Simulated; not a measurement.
**Ionisation potential and electron affinity of BiAs (buckled honeycomb monolayer)**

Wanted: ionisation potential and electron affinity of BiAs (buckled honeycomb monolayer) from density functionals and G0W0.

Calculated with an electronic-structure code; density functionals and G0W0, plane waves, PAW, Coulomb interaction cut off across the vacuum.

This is a report of a sequence of runs, with most program output left out.

## 1. The starting structure

The cell holds 2 atoms: 1 As and 1 Bi. Its edges and angles: a = 3.930 Å, b = 3.930 Å, c = 26.300 Å, α = 90.0°, β = 90.0°, γ = 120.0°. Vacuum lies along c.

The structure was relaxed with PBEsol. The runs that relaxed it are not among those shown. Spin-orbit coupling is left out unless a step names it. The Coulomb interaction is cut off across the vacuum.

## 2. PBEsol, 6×6×1 mesh

Levels along a band path, at the cheap level, show where the edges lie and whether the meshes to come will hold them.

This step: DFT, PBEsol, plane waves, PAW; PAW set soft_1.

Contents of input.yaml:

```yaml
crystal:
  lattice:
    - [3.9304314177, 0.0, 0.0]
    - [-1.9652157088, 3.4038534556, 0.0]
    - [0.0, 0.0, 26.3]
  atoms:
    - { symbol: As, position: [0.3333333333, 0.6666666667, 0.4706278333] }
    - { symbol: Bi, position: [0.6666666667, 0.3333333333, 0.5293721667] }
  periodic: [true, true, false]
kpoints:
  mp_grid: { grid: [6, 6, 1] }
  band_path:
    path:
      - [0, 0, 0]
      - [0.5, 0, 0]
      - [0.3333333333333, 0.3333333333333, 0]
      - [0, 0, 0]
    npoints: 10
hamiltonian:
  xc: pbesol
  pseudopotentials: { kind: paw, paw: { folder: soft_1 }, xc_functional: pbe }
scf:
  occupations: { method: fermi_dirac, width: 0.02 }
  n_extra_bands: 4
output:
  eigenvalues: true
  forces: true
  stress: true
  write_density: true
  write_potential: true
  elf: true
  volumetric_format: npy
```

On the command line:

```console
$ dft run input.yaml --threads 4 --pin off --max-ram 17510MiB --backend cpu --events-out ev --progress --plain --runs-dir out
```

The job ended after 2.1 s (4 threads of Intel Xeon 6975P-C (Granite Rapids), shared host; peak memory 0.63 GiB; 7.3 s of CPU time).

Numbers from this step:

```yaml
filled_bands: 15
gap: 1.118 eV
valence_top_at: Γ
conduction_bottom_at: Γ
least_direct_gap: 1.118 eV
cell_height: 26.3 Å
thickness_between_outer_atoms: 1.545 Å
ionisation_potential_top_face: 4.297 eV
electron_affinity_top_face: 3.179 eV
```

The gap is direct, at Γ.

Planar mean of the electrostatic potential energy against height above the sheet's middle:

height above the sheet's middle (Å), planar mean of the electrostatic potential energy (eV) and a bar from the least value:
```
     -7.5        0.5 ##############################
     -7.0        0.5 ##############################
     -6.5        0.5 ##############################
     -6.0        0.5 ##############################
     -5.5        0.5 ##############################
     -5.0        0.5 ##############################
     -4.5        0.5 ##############################
     -4.0        0.5 ##############################
     -3.5        0.5 ##############################
     -3.0        0.4 ##############################
     -2.5        0.2 #############################
     -2.0       -0.7 ############################
     -1.5       -4.1 #####################
     -1.0       -5.3 ###################
     -0.5       -6.7 ################
      0.0      -10.7 ########
      0.5      -14.5 
      1.0      -14.4 
      1.5       -8.1 #############
      2.0       -2.6 ########################
      2.5       -1.1 ###########################
      3.0       -0.6 ############################
      3.5       -0.5 ############################
      4.0       -0.5 ############################
      4.5       -0.5 ############################
      5.0       -0.5 ############################
      5.5       -0.5 ############################
      6.0       -0.5 ############################
      6.5       -0.5 ############################
      7.0       -0.5 ############################
      7.5       -0.5 ############################
```

## 3. r2SCAN, 6×6×1 mesh

The meta-GGA depends on the orbitals through the kinetic-energy density, which usually opens the gap somewhat.

This step: DFT, r2SCAN, plane waves, PAW; PAW set soft_1.

input.yaml, the sections that differ from step 2:

```yaml
kpoints:
  mp_grid: { grid: [6, 6, 1] }
  band_path:
    path: [[0.0, 0.0, 0.0], [0.5, 0.0, 0.0], [0.3333333333, 0.3333333333, 0.0]]
    npoints: 1
hamiltonian:
  xc: r2scan
  pseudopotentials: { kind: paw, paw: { folder: soft_1 } }
scf:
  occupations: { method: fixed }
  n_extra_bands: 4
# crystal, output: as in step 2
```

Run time: 3.5 s. Hardware: 4 threads; peak memory 1.2 GiB.

This step gave:

- gap: 1.517 eV
- valence top at: Γ
- conduction bottom at: Γ
- least direct gap: 1.517 eV
- cell height: 26.30 Å
- thickness between outer atoms: 1.545 Å
- ionisation potential (top face): 4.404 eV
- electron affinity (top face): 2.886 eV

The gap stands +0.40 eV against PBEsol.

## 4. HSE06, 3×3×1 mesh

The screened hybrid is the usual rung above semilocal functionals: a quarter of exact exchange, cut off beyond a few ångström.

This step: DFT, HSE06, plane waves, PAW; PAW set soft_1.

input.yaml: that of step 3 with these lines changed.

```diff
@@ -10,3 +10,3 @@
 kpoints:
-  mp_grid: { grid: [6, 6, 1] }
+  mp_grid: { grid: [3, 3, 1] }
   band_path:
@@ -15,3 +15,3 @@
 hamiltonian:
-  xc: r2scan
+  xc: hse06
   pseudopotentials: { kind: paw, paw: { folder: soft_1 } }
@@ -20,6 +20,5 @@
   n_extra_bands: 4
+  convergence: { dr2_threshold: 1.0e-10 }
 output:
   eigenvalues: true
-  forces: true
-  stress: true
   write_density: true
```

The job ended after 12 s (4 threads; peak memory 1 GiB; 40 s of CPU time).

Numbers from this step:

```yaml
gap: 1.845 eV
valence_top_at: Γ
conduction_bottom_at: Γ
least_direct_gap: 1.845 eV
ionisation_potential_top_face: 4.400 eV
electron_affinity_top_face: 2.554 eV
```

The gap stands +0.73 eV against PBEsol.

## 5. PBE0, 3×3×1 mesh

PBE0 differs from HSE06 by long-range exchange, so the pair shows what that tail is worth.

This step: DFT, PBE0, plane waves, PAW; PAW set soft_1.

input.yaml, the sections that differ from step 4:

```yaml
hamiltonian:
  xc: pbe0
  pseudopotentials: { kind: paw, paw: { folder: soft_1 } }
scf:
  occupations: { method: fixed }
  n_extra_bands: 4
output:
  eigenvalues: true
# crystal, kpoints: as in step 4
```

Wall time 11 s (4 threads); peak memory 1 GiB.

This step gave:

- gap: 2.543 eV
- valence top at: Γ
- conduction bottom at: Γ
- least direct gap: 2.543 eV
- ionisation potential (top face): 4.753 eV
- electron affinity (top face): 2.211 eV

The gap stands +1.42 eV against PBEsol.

## 6. G0W0@PBEsol, 127 bands, 6×6×1 mesh

G0W0 replaces the xc potential by the self-energy, built once from these orbitals. Only a window of levels is corrected, while the sums run over the empty bands that the input names. This step takes PAW set soft_1 files.

This step: G0W0 on PBEsol, plane waves, PAW; PAW set soft_1.

Contents of input.yaml:

```yaml
crystal:
  lattice:
    - [3.9304314177, 0.0, 0.0]
    - [-1.9652157088, 3.4038534556, 0.0]
    - [0.0, 0.0, 26.3]
  atoms:
    - { symbol: As, position: [0.3333333333, 0.6666666667, 0.4706278333] }
    - { symbol: Bi, position: [0.6666666667, 0.3333333333, 0.5293721667] }
  periodic: [true, true, false]
kpoints:
  mp_grid: { grid: [6, 6, 1] }
hamiltonian:
  xc: pbesol
  pseudopotentials: { kind: paw, paw: { folder: soft_1 }, xc_functional: pbe }
scf:
  occupations: { method: fixed }
gw:
  n_empty_bands: 112
  ecut_chi: 27.0
  qp_bands: [v2, c2]
  qp_kpoints: band_edges
  screening: { model: contour_deformation }
```

It took 11 s on 4 threads; peak memory 1.2 GiB; 41 s of CPU time.

Numbers from this step:

* bands summed: 127
* plane waves in the screening matrix: 125
* G0W0 gap on the mesh: 1.569 eV
* k of the valence top: 0, 0, 0
* k of the conduction bottom: 0, 0.3333, 0
* starting gap on the mesh: 1.118 eV
* least direct G0W0 gap on the computed points: 1.604 eV

The gap on the mesh goes from 1.12 eV to 1.57 eV, a correction of +0.45 eV, though a band edge has moved to another state.

## 7. G0W0@PBEsol, 332 bands, 6×6×1 mesh

Bands and screening cutoff are moved together, since each hides the error of the other.

input.yaml: that of step 6 with these lines changed.

```diff
@@ -17,4 +17,4 @@
 gw:
-  n_empty_bands: 112
-  ecut_chi: 27.0
+  n_empty_bands: 317
+  ecut_chi: 54.0
   qp_bands: [v2, c2]
```

Elapsed: 46 s, on 4 threads; peak memory 3 GiB.

Numbers from this step:

* bands summed: 332
* plane waves in the screening matrix: 337
* G0W0 gap on the mesh: 1.739 eV
* k of the valence top: 0, 0, 0
* k of the conduction bottom: 0, 0.3333, 0
* starting gap on the mesh: 1.118 eV
* least direct G0W0 gap on the computed points: 1.755 eV

Against the run with 6×6×1 mesh, 112 empty bands, screening to 27 eV, PAW set soft_1 files, the gap moves by +0.17 eV.

## 8. G0W0@PBEsol, 697 bands, 6×6×1 mesh

input.yaml: that of step 7 with these lines changed.

```diff
@@ -16,5 +16,6 @@
   occupations: { method: fixed }
+  convergence: { dr2_threshold: 1.0e-10 }
 gw:
-  n_empty_bands: 317
-  ecut_chi: 54.0
+  n_empty_bands: 682
+  ecut_chi: 90.0
   qp_bands: [v2, c2]
```

Elapsed: 3.6 min, on 4 threads; peak memory 8.3 GiB.

Numbers from this step:

| Property | Result |
| --- | --- |
| bands summed | 697 |
| plane waves in the screening matrix | 611 |
| G0W0 gap on the mesh | 1.830 eV |
| k of the valence top | 0, 0, 0 |
| k of the conduction bottom | 0, 0, 0 |
| starting gap on the mesh | 1.118 eV |
| least direct G0W0 gap on the computed points | 1.830 eV |

Against the run with 6×6×1 mesh, 317 empty bands, screening to 54 eV, PAW set soft_1 files, the gap moves by +0.09 eV.

## 9. G0W0@PBEsol, 1268 bands, 6×6×1 mesh

input.yaml: that of step 8 with these lines changed.

```diff
@@ -16,6 +16,5 @@
   occupations: { method: fixed }
-  convergence: { dr2_threshold: 1.0e-10 }
 gw:
-  n_empty_bands: 682
-  ecut_chi: 90.0
+  n_empty_bands: 1253
+  ecut_chi: 135.0
   qp_bands: [v2, c2]
```

Run time: 16 min. Hardware: 4 threads; peak memory 9.9 GiB; 60 min of CPU time.

This step gave:

```
bands summed                                 : 1268
plane waves in the screening matrix          : 1285
G0W0 gap on the mesh                         : 1.835 eV
k of the valence top                         : 0, 0, 0
k of the conduction bottom                   : 0, 0, 0
starting gap on the mesh                     : 1.118 eV
least direct G0W0 gap on the computed points : 1.835 eV
```

Against the run with 6×6×1 mesh, 682 empty bands, screening to 90 eV, PAW set soft_1 files, the gap moves by +0.005 eV.

## 10. Edges on one scale

Energies in eV below the vacuum level of the top face. Times are wall times on 4 threads of Intel Xeon 6975P-C (Granite Rapids), shared host, good to a factor of about two.

| level | mesh | ionisation potential | electron affinity | difference | time |
| --- | --- | --- | --- | --- | --- |
| PBEsol | 6×6×1 | 4.30 | 3.18 | 1.12 | 2.1 s |
| r2SCAN | 6×6×1 | 4.40 | 2.89 | 1.52 | 3.5 s |
| HSE06 | 3×3×1 | 4.40 | 2.55 | 1.85 | 12 s |
| PBE0 | 3×3×1 | 4.75 | 2.21 | 2.54 | 11 s |
| G0W0@PBEsol, 127 bands | 6×6×1 | 4.07 | 2.50 | 1.57 | 11 s |
| G0W0@PBEsol, 332 bands | 6×6×1 | 4.42 | 2.68 | 1.74 | 46 s |
| G0W0@PBEsol, 697 bands | 6×6×1 | 4.66 | 2.83 | 1.83 | 3.6 min |
| G0W0@PBEsol, 1268 bands | 6×6×1 | 4.79 | 2.95 | 1.84 | 16 min |

## 11. Outcome

| Quantity | Value |
| --- | --- |
| PBEsol | IP 4.30 eV, EA 3.18 eV |
| r2SCAN | IP 4.40 eV, EA 2.89 eV |
| HSE06 | IP 4.40 eV, EA 2.55 eV |
| PBE0 | IP 4.75 eV, EA 2.21 eV |
| G0W0@PBEsol, 1268 bands (short of the band limit) | IP 4.79 eV, EA 2.95 eV |
| estimated G0W0 limit | IP 4.94 eV, EA 3.09 eV |
| known limits | not at the basis limit; coarse mesh for a sheet; no spin-orbit coupling |

From 127 to 1268 bands the ionisation potential grows by +0.71 eV while the gap changes by +0.27 eV. A line in one over the bands estimates limits of 4.94 eV and 3.09 eV; the pair below gives 4.88 eV for the first, so the estimate is still climbing and is likely low. Against PBEsol, G0W0 at that limit moves the valence edge by −0.64 eV and the conduction edge by +0.08 eV. The sheet has a dipole: the vacuum levels of its two faces differ (by 0.94 eV in one of the runs), so the bottom face's values shift. Absolute G0W0 levels, the valence edge above all, usually converge more slowly with bands than the gap, and all values hold for this one mesh. Where an edge is built on 6p states of lead, bismuth or thallium, scalar-relativistic gaps usually stand too wide, by a few tenths to over one eV. The mesh in the plane is coarse for a sheet; gap and any exciton binding can still move on denser ones. The many-body steps are scalar-relativistic: spin-orbit coupling is not in them.

[Paths, hosts, dates, memory and timing lines, banners, echoed tables and standing remarks are left out of the program output.]

[Logs are printed without paths, hosts, clocks, repeated set-up lines and the standing remarks that a program may print on its own settings, such as how far it seeks lower states.]

[Runs of the session that timed out or met a known fault of the program may be left out.]

[Cells called generated may have been cut or substituted from an entry of the Crystallography Open Database or the Materials Project.]

[Hosts, paths, dates, database ids (printed as entryN), source tags and the programs' standing remarks are cut or masked in the printed files.]
